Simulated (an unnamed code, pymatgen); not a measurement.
**An unknown phase: cell and symmetry from its lines**

Radiation: neutrons of λ = 2.0775 Å. One phase. Its formula is HfCoGeH. Its calculated density is 11.23 g/cm³.

Calculated pattern (pymatgen): kinematic powder neutron diffraction, constant wavelength, bound coherent scattering lengths of natural elements, Lorentz factor 1/(sin² θ cos θ), nuclear scattering alone, no thermal factor. Listed are the 25 strongest lines between 10° and 115°, the first 24.

2θ in degrees (relative intensity): 18.195 (18), 36.870 (34), 37.259 (1.9), 46.226 (100), 49.766 (76), 50.072 (39), 56.634 (7.5), 60.540 (36), 66.678 (16), 67.440 (40), 70.510 (6.7), 76.007 (6.9), 78.464 (0.5), 79.418 (41), 79.656 (1.2), 87.370 (49), 88.307 (70), 93.805 (16), 102.736 (21), 103.457 (27), 104.479 (8.9), 106.422 (4.7), 113.836 (20), 114.606 (1.5)

Q: What are the crystal system, the lattice parameters and the possible space groups?

The lines index on tetragonal axes, where 1/d² = (h² + k²)/a² + l²/c². Least squares over the listed lines gives 1/a² = 0.071404 and 1/c² = 0.023170 Å⁻².

| 2θ (°) | 1/d² obs | hkl | 1/d² calc |
| --- | --- | --- | --- |
| 18.195 | 0.02317 | 001 | 0.02317 |
| 36.870 | 0.09268 | 002 | 0.09268 |
| 37.259 | 0.09457 | 101 | 0.09457 |
| 46.226 | 0.14281 | 110 | 0.14281 |
| 49.766 | 0.16408 | 102 | 0.16408 |
| 50.072 | 0.16598 | 111 | 0.16598 |
| 56.634 | 0.20853 | 003 | 0.20853 |
| 60.540 | 0.23549 | 112 | 0.23549 |
| 66.678 | 0.27994 | 103 | 0.27993 |
| 67.440 | 0.28561 | 200 | 0.28561 |
| 70.510 | 0.30878 | 201 | 0.30878 |
| 76.007 | 0.35134 | 113 | 0.35134 |
| 78.464 | 0.37072 | 004 | 0.37072 |
| 79.418 | 0.37829 | 202 | 0.37829 |
| 79.656 | 0.38019 | 211 | 0.38019 |
| 87.370 | 0.44213 | 104 | 0.44213 |
| 88.307 | 0.44970 | 212 | 0.44970 |
| 93.805 | 0.49414 | 203 | 0.49415 |
| 102.736 | 0.56555 | 213 | 0.56555 |
| 103.457 | 0.57123 | 220 | 0.57123 |
| 104.479 | 0.57925 | 005 | 0.57925 |
| 106.422 | 0.59440 | 221 | 0.59440 |
| 113.836 | 0.65066 | 105 | 0.65066 |
| 114.606 | 0.65634 | 204 | 0.65634 |

Cell: a = 3.7423 Å, c = 6.5696 Å; volume 92.0 Å³.

In the true structure no condition holds for general hkl: the lattice is primitive. Further conditions: hk0: h+k=2n (conditions on zones mark glide planes, those on rows screw axes). Absences alone leave P4/n and P4/nmm; intensities must choose among them.

Z = ρV/(1.6605 M) = 11.23 × 92.0/(1.6605 × 311.07) = 2.00, so Z = 2.

Structure used (HfCoGeH, P4/nmm (no. 129, origin choice 1)):

```csv
site,atom,x,y,z
2c,Hf,0,1/2,0.3399
2c,Ge,0,1/2,0.7938
2a,Co,1/2,1/2,0
2b,H,0,0,1/2
```

The structure is made up (other elements in a known structure type) and was relaxed with DFT (PBEsol) in that symmetry; it need not be stable.

Run times and hardware (HfCoGeH), all on 4 threads of Intel Xeon at 2.60GHz (Ice Lake), shared host:

| program | run | level | atoms | k-mesh | cutoff | wall time |
| --- | --- | --- | --- | --- | --- | --- |
| pymatgen | neutron powder pattern | – | – | – | – | 1.2 s |
| unnamed code | cell relaxation | PBEsol, spin-polarised | 8 | 7×7×4 | 420 eV | 62 s |

[Logs are printed without paths, hosts, clocks, repeated set-up lines and the standing remarks that a program may print on its own settings, such as how far it seeks lower states.]

[A formula made up here can match a known compound.]
